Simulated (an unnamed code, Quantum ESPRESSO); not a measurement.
# 1T-HfSSe, 1 layer: the dipole at a withheld member of a series

**Set-up.** Quantum ESPRESSO 7.5, PBE, GBRV ultrasoft. Cell and atoms are relaxed without a field with a D3(BJ) correction and then held. Sawtooth field with dipole correction, 17 Å of vacuum in the starting cell, Fermi-Dirac smearing of 0.002 Ry; bands along a path at each field. The series steps the field along the normal.

| field along the normal | dipole (e Å) |
| --- | --- |
| 0 V/Å | 0.0010 |
| 0.05 V/Å | 0.0171 |
| 0.1 V/Å | 0.0332 |
| 0.3 V/Å | 0.0976 |
| 0.4 V/Å | 0.1299 |

**Question.** What is the dipole at 0.2 V/Å?

**Fit.** The rows at 0.1 V/Å and 0.3 V/Å give a slope of (0.0976 − (0.0332))/(0.3 − (0.1)) = 0.322, so a straight line gives 0.0654 e Å. A parabola through these and the row at 0.05 V/Å gives 0.0654 e Å.

**The withheld run.** 0.0654 e Å. The line misses by 0.0000 and the parabola by 0.0000 e Å. Both misses are under 5 % of the step from the nearer row.

**Limits.** Ions are held; semilocal gaps are too small; in strong fields empty levels can belong to the vacuum; one stacking. Members without a usable value, or on the other side of zero field or charge, are not listed.

Wall times in the study that this comes from, which may hold more runs than are used here (PBE, HfSeS, 3 atoms), all on 4 MPI ranks of AMD EPYC 7R13 (Zen 3), shared host:

| program | run | k-mesh | cutoff | runs | wall time |
| --- | --- | --- | --- | --- | --- |
| Quantum ESPRESSO's pw.x | SCF | 12×12×1 | 40 Ry | 11 | 36 to 52 s each |
| Quantum ESPRESSO's pp.x | post-processing | – | – | 11 | 1.8 to 2 s each |
| Quantum ESPRESSO's pw.x | bands at fixed density | – | 40 Ry | 11 | 17 to 18 s each |

Each time is that of one step. Some steps read the files of earlier runs, which need not all be listed here.
